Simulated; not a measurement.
# KCaF3 (model cell, started as cubic perovskite with Ca in the octahedra): following an unstable mode

Wanted: the energy along a soft mode of KCaF3 (model cell, started as cubic perovskite with Ca in the octahedra) and the structure at the end.

Main program and level: unnamed code; DFT LDA, scalar-relativistic, plane waves, PAW.

The structure was built from a prototype and need not be the compound's stable phase.

## (1) Set-up

It takes space group Pm-3m (No. 221, cubic). Conventional cell: a = 4.321 Å, b = 4.321 Å, c = 4.321 Å, α = 90.00°, β = 90.00°, γ = 90.00°. Nearest to K lie 12 F at 3.06 Å. Ca has 6 F at 2.16 Å nearest. F has 2 Ca at 2.16 Å and 4 K at 3.06 Å nearest. Farther neighbours and most contacts between anions are not listed.

## (2) Response at finite wavevector

The cell comes from relaxations at this level that are not shown. Stability and thermal properties need the whole zone. Linear response on a 4×4×4 q mesh gives force constants as far as a supercell of that size would, and the tensors from the zone-centre run are typed in so that the long-range dipole term is interpolated apart.

input.yaml reads:

```yaml
crystal:
  lattice:
    - [4.3207109843, 0.0, 0.0]
    - [0.0, 4.3207109843, 0.0]
    - [0.0, 0.0, 4.3207109843]
  atoms:
    - { symbol: K, position: [0.0, 0.0, 0.0] }
    - { symbol: Ca, position: [0.5, 0.5, 0.5] }
    - { symbol: F, position: [0.5, 0.5, 0.0] }
    - { symbol: F, position: [0.5, 0.0, 0.5] }
    - { symbol: F, position: [0.0, 0.5, 0.5] }
kpoints:
  mp_grid: { grid: [8, 8, 8] }
hamiltonian:
  xc: lda
scf:
  occupations: { method: fixed }
output:
  eigenvalues: true
phonons:
  method: dfpt
  qmesh: [4, 4, 4]
  temperatures: { t_max: 1000, t_step: 50 }
  qpath:
    path:
      - [[0.0, 0.0, 0.0], [0.0, 0.5, 0.0], [0.5, 0.5, 0.0], [0.0, 0.0, 0.0], [0.5, 0.5, 0.5], [0.0, 0.5, 0.0]]
      - [[0.5, 0.5, 0.5], [0.5, 0.5, 0.0]]
    npoints: 10
  non_analytic_term:
    high_frequency_dielectric_tensor: [[2.1384, 0.0, 0.0], [0.0, 2.1384, 0.0], [0.0, 0.0, 2.1384]]
    born_effective_charges:
      - { species: K, tensor: [[1.1867, 0.0, 0.0], [0.0, 1.1867, 0.0], [0.0, 0.0, 1.1867]] }
      - { species: Ca, tensor: [[2.343, 0.0, 0.0], [0.0, 2.343, 0.0], [0.0, 0.0, 2.343]] }
      - { species: F, tensor: [[-0.9112, 0.0, 0.0], [0.0, -0.9112, 0.0], [0.0, 0.0, -1.7073]] }
      - { species: F, tensor: [[-0.9112, 0.0, 0.0], [0.0, -1.7073, 0.0], [0.0, 0.0, -0.9112]] }
      - { species: F, tensor: [[-1.7073, 0.0, 0.0], [0.0, -0.9112, 0.0], [0.0, 0.0, -0.9112]] }
    source: "zone-centre run at this cell"
```

Command:

```console
$ dft run input.yaml --threads 4 --pin off --max-ram 14336MiB --backend cpu --events-out ev --progress --plain --runs-dir out
```

Numbers of over 12 decimals in the logs are rounded to 6 here.

What it wrote:

```text
Engine: dft, aarch64-unknown-linux-gnu
Pseudopotentials: kind: paw
Pseudopotential: K, paw, valence charge 9, recommended cutoff 420 eV (normal), K.paw
Pseudopotential: Ca, paw, valence charge 10, recommended cutoff 420 eV (normal), Ca.paw
Pseudopotential: F, paw, valence charge 7, recommended cutoff 420 eV (normal), F.paw
Functional definition: SPW92
  exchange = slater_x
  correlation = pw_c
Crystal: 5 atoms, lattice volume = 80.661 Å³
Basis set: ecut = 420 eV, 1575 PW (Γ), exchange–correlation on 60×60×60 points (8 copies of the dense FFT grid, shifted against one another)
Bands: 25, of which v1, the nominal top of the filled ones, is band 20 counted from 1 (19 counted from 0)
Symmetry: 48 space group operations
k-points: 35 of 512
Non-local potential: K, projectors of the file, l = 0: 3, l = 1: 2, l = 2: 2
Non-local potential: Ca, projectors of the file, l = 0: 3, l = 1: 2, l = 2: 2
Non-local potential: F, projectors of the file, l = 0: 2, l = 1: 2, l = 2: 1
PAW form: soft (Blöchl's): semilocal exchange-correlation on the pseudo side does not see the compensation charge
PAW frozen core: K, regenerated for the run's functional, and the local potential with it (the file was generated under x = pbe(κ = 0.804, μ = 0.219515), c = pbe(β = 0.066725))
PAW frozen core: Ca, regenerated for the run's functional, and the local potential with it (the file was generated under x = pbe(κ = 0.804, μ = 0.219515), c = pbe(β = 0.066725))
PAW frozen core: F, regenerated for the run's functional, and the local potential with it (the file was generated under x = pbe(κ = 0.804, μ = 0.219515), c = pbe(β = 0.066725))
PAW one-centre angular grid: K, 110 points (default); XC on 64 Gauss nodes
PAW one-centre angular grid: Ca, 110 points (default); XC on 64 Gauss nodes
PAW one-centre angular grid: F, 110 points (default); XC on 64 Gauss nodes
Initial density: superposition of atomic densities (neutral atoms: chi_scale 0, normalization atom), corrected by the library's trained network
Initial wavefunctions: pseudopotential atomic-orbital guess
Functional: x = slater, c = lda
SCF iter   1: F=—  HF=-5659.179344 eV  |F-HF|=—  |Δ(HF+E_count)|=         —  Δρ=1.76e-2  dr2=1.82e-1  ethr=1.77e-3  ⟨swp⟩=4.9  Hψ=3515  notcnv=0  defer=71
preconditioner: auto → Resta (q_TF=auto, 2.427 Å⁻¹)  ε∞=3.0  [insulator: Δε(μ)=6.017 eV  Ē_g=18.187 eV  n_scr=18 (ndim 8)  ℏωp=25.5 eV  f_vac=0.081  ε∞_Penn≈3.0]
SCF iter   2: F=—  HF=-5659.130656 eV  |F-HF|=—  |Δ(HF+E_count)|=   4.87e-2  Δρ=5.79e-3  dr2=9.38e-3  ethr=4.55e-4  ⟨swp⟩=2.1  Hψ=1670  notcnv=0  defer=80
SCF iter   3: F=—  HF=-5659.127930 eV  |F-HF|=—  |Δ(HF+E_count)|=   2.73e-3  Δρ=2.15e-3  dr2=2.10e-3  ethr=2.35e-5  ⟨swp⟩=2.1  Hψ=1338  notcnv=0  defer=97
SCF iter   4: F=—  HF=-5659.127330 eV  |F-HF|=—  |Δ(HF+E_count)|=   5.99e-4  Δρ=3.80e-4  dr2=8.17e-5  ethr=5.26e-6  ⟨swp⟩=3.1  Hψ=1526  notcnv=0  defer=99
SCF iter   5: F=—  HF=-5659.127320 eV  |F-HF|=—  |Δ(HF+E_count)|=   1.06e-5  Δρ=4.12e-5  dr2=1.34e-6  ethr=2.04e-7  ⟨swp⟩=2.0  Hψ=1518  notcnv=0  defer=80
SCF iter   6: F=—  HF=-5659.127319 eV  |F-HF|=—  |Δ(HF+E_count)|=   8.58e-7  Δρ=4.61e-6  dr2=2.55e-8  ethr=3.35e-9  ⟨swp⟩=2.2  Hψ=1398  notcnv=0  defer=48
SCF iter   7: F=—  HF=-5659.127319 eV  |F-HF|=—  |Δ(HF+E_count)|=   2.07e-9  Δρ=1.01e-6  dr2=1.51e-9  ethr=6.37e-11  ⟨swp⟩=2.9  Hψ=1608  notcnv=0  defer=48
SCF iter   8: F=—  HF=-5659.127319 eV  |F-HF|=—  |Δ(HF+E_count)|=  1.82e-10  Δρ=3.25e-7  dr2=5.63e-11  ethr=3.77e-12  ⟨swp⟩=2.0  Hψ=1242  notcnv=0  defer=48
SCF iter   9: F=-5659.127319 eV  HF=-5659.127319 eV  |F-HF|=0.00e0  |Δ(HF+E_count)|=  3.64e-12  Δρ=3.32e-8  dr2=6.85e-13  ethr=1.00e-12  ⟨swp⟩=11.6  Hψ=5821  notcnv=0
SCF 1 converged in 9 iterations: F = -5659.127319 eV  dr2 = 6.85e-13
  greatest PAW one-centre occupation: 0.996 electrons in one spin orbital (limit 2), on the Ca atom at site 1 (counted from 0), in its partial waves of l = 0
NSCF: frozen V_eff on 35 k-points
NSCF: frozen V_eff on 125 k-points
DFPT response loops at q = (0, 0, 0) (fractional): preconditioner auto → none (the input reference at scf.mixing.eps_inf says where Resta's filter doesn't serve); β = 0.50; Broyden in place of MSR1
NSCF: frozen V_eff on 400 k-points
DFPT response loops at q = (0, 0, 0.25) (fractional): mixed as the last ones told, above
NSCF: frozen V_eff on 250 k-points
DFPT response loops at q = (0, 0, -0.5) (fractional): preconditioner auto → Resta (q_TF=auto, 2.427 Å⁻¹)  ε∞=3.1 (no band partly filled); β = 1.00, the filter's whole step (`scf.mixing.beta` (0.50) is not read by the response loops at its default; to damp them type it under 1.00, their step now; it binds the ground state too); Broyden in place of MSR1
NSCF: frozen V_eff on 640 k-points
DFPT response loops at q = (0, 0.25, 0.25) (fractional): preconditioner auto → none (the input reference at scf.mixing.eps_inf says where Resta's filter doesn't serve); β = 0.50; Broyden in place of MSR1
NSCF: frozen V_eff on 400 k-points
DFPT response loops at q = (0, 0.25, -0.5) (fractional): mixed as the last ones told, above
NSCF: frozen V_eff on 250 k-points
DFPT response loops at q = (0, -0.5, -0.5) (fractional): mixed as the last ones told, above
NSCF: frozen V_eff on 1024 k-points
DFPT response loops at q = (0.25, 0.25, 0.25) (fractional): mixed as the last ones told, above
NSCF: frozen V_eff on 640 k-points
DFPT response loops at q = (0.25, 0.25, -0.5) (fractional): mixed as the last ones told, above
NSCF: frozen V_eff on 400 k-points
DFPT response loops at q = (0.25, -0.5, -0.5) (fractional): mixed as the last ones told, above
NSCF: frozen V_eff on 250 k-points
DFPT response loops at q = (-0.5, -0.5, -0.5) (fractional): mixed as the last ones told, above
SCF converged after 9 iterations
Free energy (F): -5659.127319 eV
Harris-Foulkes:  -5659.127319 eV  (|F-HF|=0.00e0)
Internal energy: -5659.127319 eV  (E = F + TS)
E sigma→0 (E₀):  -5659.127319 eV
Fermi energy:    1.544479 eV
--- Per-component energies (eV) ---
  E_band       = -338.338126
  E_kinetic    = 1151.599570
  E_local      = -3106.111503  (includes V_loc(G=0)·N_el)
  E_nonlocal   = 309.725861
  E_hartree    = 1122.011109
  E_xc         = -504.815399
  E_vxc        = -639.907548  (∫ρ·V_xc dr)
  E_paw        = -2121.684986  (= ΣΔE_a)
  E_vpaw       = -297.672764  (= ΣTr[D̂ρ^β])
  E_aug_tail   = 0.006043  (compensation charges beyond the density's cutoff)
  E_ewald      = -2510.738434
  E_core_change = 0.880421  (= ΣΔE_core)
  E_smearing   = -0.000000  (= −TS)
  E_closure    = -0.000000  (closes the sum)
  Σ components = -5659.127319   (vs F -5659.127319, Δ=0.00e0)
--- Band table (eV; the first three rows and the last of 35) ---
  k-point 0: bands = [... 16 lower, 1.0821, 1.4414, 1.4414, 1.4414, 7.8552, 10.5977, 10.5977, 10.5977, ... 1 higher]
  k-point 1: bands = [... 16 lower, 1.0569, 1.2526, 1.4280, 1.4280, 8.0789, 10.6541, 10.7237, 10.7237, ... 1 higher]
  k-point 2: bands = [... 16 lower, 0.9689, 0.9977, 1.4003, 1.4003, 8.6751, 10.8053, 11.0047, 11.0535, ... 1 higher]
  k-point 34: bands = [... 16 lower, 0.0520, 1.5445, 1.5445, 1.5445, 11.4399, 11.4399, 11.4399, 12.1453, ... 1 higher]
--- Phonons (Γ-DFPT): 4 representative perturbations + reference (Σ response iterations 12) ---
  ASR residual: 1.290e-5 → 0.000e0 eV/Å²; symmetrization residual: 3.597e-6 eV/Å²
  ASR residual per site (eV/Å²): 1.11e-5 1.29e-5 6.21e-6 6.21e-6 6.21e-6
  Γ frequencies (cm⁻¹): -65.61 -65.61 -65.61 -14.95 -14.95 -14.95 0.00 0.00 0.00 173.75 173.75 173.75 471.51 471.51 471.51
--- Phonons (arbitrary-q DFPT): 10 irreducible q on the 4×4×4 mesh ---
  q = [0.0000, 0.0000, 0.0000] (star 1, of the zone-centre solve; hermiticity 6.27e-7, symmetrization 5.91e-13): -65.61 -65.61 -65.61 -14.95 -14.95 -14.95 -0.00 -0.00 0.00 173.75 173.75 173.75 471.51 471.51 471.51
  q = [0.0000, 0.0000, 0.2500] (star 6, 9 solved perturbations in 1560 linear systems a pass and spin channel, the states on 200 of 512 k-point pairs; hermiticity 7.35e-7, symmetrization 1.26e-13): -59.33 -59.33 -18.70 -18.70 36.36 64.12 64.12 92.84 139.47 163.41 163.41 274.80 471.33 471.33 532.46
  q = [0.0000, 0.0000, -0.5000] (star 3, 9 solved perturbations in 975 linear systems a pass and spin channel, the states on 125 of 512 k-point pairs; hermiticity 4.32e-7, symmetrization 1.98e-13): -50.14 -50.14 -28.18 -28.18 53.21 102.21 102.21 112.69 145.22 145.22 148.80 366.33 471.15 471.15 487.63
  q = [0.0000, 0.2500, 0.2500] (star 12, 9 solved perturbations in 2460 linear systems a pass and spin channel, the states on 320 of 512 k-point pairs; hermiticity 6.12e-7, symmetrization 2.90e-14): -78.21 -59.83 -49.86 25.13 58.35 59.42 99.89 112.70 154.10 154.26 251.52 271.00 457.18 471.15 536.12
  q = [0.0000, 0.2500, -0.5000] (star 12, 15 solved perturbations on 200 of 512 k-point pairs; hermiticity 4.30e-7, symmetrization 1.06e-14): -88.43 -55.42 -45.47 -33.26 49.84 94.93 114.27 122.27 138.00 176.94 249.26 353.13 444.48 470.97 513.91
  q = [0.0000, -0.5000, -0.5000] (star 3, 9 solved perturbations in 975 linear systems a pass and spin channel, the states on 125 of 512 k-point pairs; hermiticity 4.87e-7, symmetrization 4.11e-14): -111.33 -71.15 -71.15 30.04 83.53 83.53 125.60 129.42 129.42 197.73 340.02 340.02 428.07 470.79 507.92
  q = [0.2500, 0.2500, 0.2500] (star 8, 4 solved perturbations in 1376 linear systems a pass and spin channel, the states on 512 of 512 k-point pairs; hermiticity 3.91e-7, symmetrization 6.67e-14): -79.54 -72.15 -72.15 -30.73 -30.73 57.89 141.40 141.40 160.77 244.20 244.20 267.64 456.92 456.92 541.06
  q = [0.2500, 0.2500, -0.5000] (star 12, 9 solved perturbations in 2460 linear systems a pass and spin channel, the states on 320 of 512 k-point pairs; hermiticity 3.61e-7, symmetrization 1.19e-13): -92.07 -83.05 -66.46 -47.40 -35.25 42.78 148.70 165.46 180.34 234.80 249.11 343.32 440.07 456.66 528.04
  q = [0.2500, -0.5000, -0.5000] (star 6, 9 solved perturbations in 1560 linear systems a pass and spin channel, the states on 200 of 512 k-point pairs; hermiticity 3.12e-7, symmetrization 2.82e-13): -111.98 -88.01 -88.01 -39.69 -39.69 -25.89 172.37 172.37 195.54 233.63 333.24 333.24 427.93 449.16 524.22
  q = [-0.5000, -0.5000, -0.5000] (star 1, 4 solved perturbations in 350 linear systems a pass and spin channel, the states on 125 of 512 k-point pairs; hermiticity 1.03e-7, symmetrization 1.68e-13): -112.62 -112.62 -112.62 -49.13 -49.13 -49.13 193.81 193.81 193.81 325.95 325.95 325.95 427.79 427.79 523.08
  sum rule: each row above includes the acoustic sum rule's correction from the zone centre's row sums; it moved no ω² by more than (0.30 cm⁻¹)²
  mesh force constants: q→R imaginary residual 7.55e-19; ASR residual 1.290e-5 → 0.000e0 eV/Å²; symmetrization residual 1.066e-14 eV/Å²
  interpolated dispersion: 63 rows × 15 modes
  density of states and harmonic sums: on the 16×16×16 q-mesh, interpolated from the force constants of a 4×4×4 supercell (with the dipole–dipole term of supplied tensors)
  largest difference from the sums on the solved wave vectors: F 9.69e-2 eV, S 1.21e-4 and C_V 2.38e-5 eV/K
  zero-point energy: 0.167737 eV/cell   skipped modes (ω ≤ 0): 686, of them read as no rigid motion or as one in doubt: 683 (4.098e0 modes/cell left out, lowest -112.62 cm⁻¹)   left out of the sums: 2.73e-1 of the cell's modes: C_V's classical limit lies that fraction below 3 k_B per atom; for a crystal, a wire or a layer, F and S can be off by more, and a phonons.interpolated_qmesh denser along its periods is the remedy for the sampling
```

Run time: 12 min. Hardware: 4 threads of Arm Neoverse V1, shared host; peak memory 2.4 GiB.

In the SCF lines HF is the Harris–Foulkes energy and dr2 the Hartree energy of the density residual, in eV; the loop may stop once dr2 is under the threshold and the program's other checks hold. Hψ counts applications of the Hamiltonian.

Numbers from this step:

* gap on the k-mesh: 6.311 eV
* volume per atom: 16.13 Å³
* sum-rule residual before enforcement: 1.29e-5 eV/Å²
* lowest frequency on the path: -112.6 cm⁻¹
* point group: m-3m
* highest frequency on the path or at a solved wavevector: 555.6 cm⁻¹
* highest optical mode at the zone centre (no LO-TO term): 471.5 cm⁻¹
* lowest optical zone-centre mode: -65.61 cm⁻¹
* lowest mode on the q mesh (acoustic modes at Γ apart): -112.6 cm⁻¹

Frequencies (cm⁻¹) solved at each irreducible wavevector; negative means imaginary. Frequencies by wavevector, by row:

| q in reciprocal lattice units | star | mode 1 | mode 2 | mode 3 | mode 4 | mode 13 | mode 14 | mode 15 |
| --- | --- | --- | --- | --- | --- | --- | --- | --- |
| 0 0 0 | 1 | -65.6 | -65.6 | -65.6 | -14.9 | 471.5 | 471.5 | 471.5 |
| 0 0 0.25 | 6 | -59.3 | -59.3 | -18.7 | -18.7 | 471.3 | 471.3 | 532.5 |
| 0 0 -0.5 | 3 | -50.1 | -50.1 | -28.2 | -28.2 | 471.1 | 471.1 | 487.6 |
| 0 0.25 0.25 | 12 | -78.2 | -59.8 | -49.9 | 25.1 | 457.2 | 471.1 | 536.1 |
| 0 0.25 -0.5 | 12 | -88.4 | -55.4 | -45.5 | -33.3 | 444.5 | 471 | 513.9 |
| 0 -0.5 -0.5 | 3 | -111.3 | -71.2 | -71.2 | 30 | 428.1 | 470.8 | 507.9 |
| 0.25 0.25 0.25 | 8 | -79.5 | -72.2 | -72.2 | -30.7 | 456.9 | 456.9 | 541.1 |
| 0.25 0.25 -0.5 | 12 | -92.1 | -83 | -66.5 | -47.4 | 440.1 | 456.7 | 528 |
| 0.25 -0.5 -0.5 | 6 | -112 | -88 | -88 | -39.7 | 427.9 | 449.2 | 524.2 |
| -0.5 -0.5 -0.5 | 1 | -112.6 | -112.6 | -112.6 | -49.1 | 427.8 | 427.8 | 523.1 |

Interpolated from a 4×4×4 q mesh, with the LO-TO term (at Γ the limit along the path; where Γ stands inside the path, tables give the limit on arrival). Phonon branches along the path, in cm⁻¹:

| point | branch 1 | branch 2 | branch 3 | branch 4 | branch 12 | branch 13 | branch 14 | branch 15 |
| --- | --- | --- | --- | --- | --- | --- | --- | --- |
| Γ | -66 | -66 | -15 | -15 | 212 | 472 | 472 | 556 |
| halfway | -59 | -59 | -19 | -19 | 275 | 471 | 471 | 532 |
| X | -50 | -50 | -28 | -28 | 366 | 471 | 471 | 488 |
| halfway | -88 | -55 | -46 | -33 | 353 | 444 | 471 | 514 |
| M | -111 | -71 | -71 | 30 | 340 | 428 | 471 | 508 |
| halfway | -78 | -60 | -50 | 25 | 271 | 457 | 471 | 536 |
| Γ | -66 | -66 | -15 | -15 | 212 | 472 | 472 | 556 |
| halfway | -80 | -72 | -72 | -31 | 268 | 457 | 457 | 541 |
| R | -113 | -113 | -113 | -49 | 326 | 428 | 428 | 523 |
| halfway | -92 | -83 | -66 | -47 | 343 | 440 | 457 | 528 |
| X | -50 | -50 | -28 | -28 | 366 | 471 | 471 | 488 |
| jump to R | -113 | -113 | -113 | -49 | 326 | 428 | 428 | 523 |
| halfway | -112 | -88 | -88 | -40 | 333 | 428 | 449 | 524 |
| M | -111 | -71 | -71 | 30 | 340 | 428 | 471 | 508 |

Symmetry leaves 10 wavevectors to solve. The lowest mode among them, the acoustic zeros apart, lies at q = (-0.5, -0.5, -0.5) and is imaginary, 112.6i cm⁻¹, so the energy falls along it.

## (3) The mode frozen in, largest atomic shift 0 Å

The mode followed lies at q = (-0.5, -0.5, -0.5) with frequency 112.6i cm⁻¹ and is 3-fold degenerate, the softest among the wavevectors solved. At small amplitude the distorted cell has space group no. 167 by a symmetry search on the positions. The undistorted cell that holds it gives the zero of energy on the same k mesh.

System of this step: KCaF3 (model cell, started as cubic perovskite with Ca in the octahedra). The structure is cubic, space group Pm-3m (No. 221). The conventional cell has a = 4.321 Å, b = 4.321 Å, c = 4.321 Å, α = 90.00°, β = 90.00°, γ = 90.00°. K has 12 F at 3.06 Å nearest. Ca has 6 F at 2.16 Å nearest. Nearest to F lie 2 Ca at 2.16 Å and 4 K at 3.06 Å. Farther neighbours and most contacts between anions are not listed.

input.yaml reads:

```yaml
crystal:
  lattice:
    - [4.3207109843, 4.3207109843, 0.0]
    - [4.3207109843, 0.0, 4.3207109843]
    - [4.3207109843, 0.0, -4.3207109843]
  atoms:
    - { symbol: K, position: [0.0, 0.0, 0.0] }
    - { symbol: K, position: [0.0, 0.5, 0.5] }
    - { symbol: Ca, position: [0.5, 0.25, 0.75] }
    - { symbol: Ca, position: [0.5, 0.75, 0.25] }
    - { symbol: F, position: [0.5, 0.5, 0.5] }
    - { symbol: F, position: [0.5, 0.0, 0.0] }
    - { symbol: F, position: [0.0, 0.0, 0.5] }
    - { symbol: F, position: [0.0, 0.5, 0.0] }
    - { symbol: F, position: [0.5, 0.0, 0.5] }
    - { symbol: F, position: [0.5, 0.5, 0.0] }
kpoints:
  mp_grid: { grid: [6, 6, 6] }
hamiltonian:
  xc: lda
scf:
  occupations: { method: gaussian, width: 0.02 }
output:
  forces: true
  stress: true
  eigenvalues: true
```

What it wrote:

```text
[...]
Crystal: 10 atoms, lattice volume = 161.323 Å³
Basis set: ecut = 420 eV, 3143 PW (Γ)
Bands: 50, of which v1, the nominal top of the filled ones, is band 40 counted from 1 (39 counted from 0)
Symmetry: 96 space group operations
[...]
k-points: 16 of 216
[...]
k-point 0: bands = [... 36 lower, 1.4414, 1.5445, 1.5445, 1.5445, 7.8552, 10.5978, 10.5978, 10.5978, ... 5 higher]
  k-point 1: bands = [... 36 lower, 1.3669, 1.4886, 1.4886, 1.5121, 8.1516, 10.7052, 10.7052, 10.7891, ... 5 higher]
  k-point 2: bands = [... 36 lower, 1.2255, 1.3539, 1.3539, 1.4245, 8.9243, 10.8920, 10.9849, 10.9849, ... 5 higher]
  k-point 15: bands = [... 36 lower, 1.2031, 1.2451, 1.3268, 1.4497, 10.2784, 10.8479, 10.9655, 11.1593, ... 5 higher]
[key lines of the parts left out:]
SCF converged after 7 iterations
Free energy (F): -11318.254412 eV
Fermi energy:    4.699889 eV
P = ⅓ Tr σ = -0.0068 GPa (-0.068 kbar)
```

Elapsed: 2.2 s, on 4 threads; peak memory 0.51 GiB; 8 s of CPU time.

This step gave:

* pressure: -0.006801 GPa
* energy from the undistorted cell: 0 meV/atom

At this level the gap is 6.31 eV on the k-mesh of the self-consistent run, which can miss the band edges.

[end of part 1 of 3]

[Logs are printed without paths, hosts, clocks, repeated set-up lines and the standing remarks that a program may print on its own settings, such as how far it seeks lower states.]

[Hosts, paths, dates, database ids (printed as entryN), source tags and the programs' standing remarks are cut or masked in the printed files.]
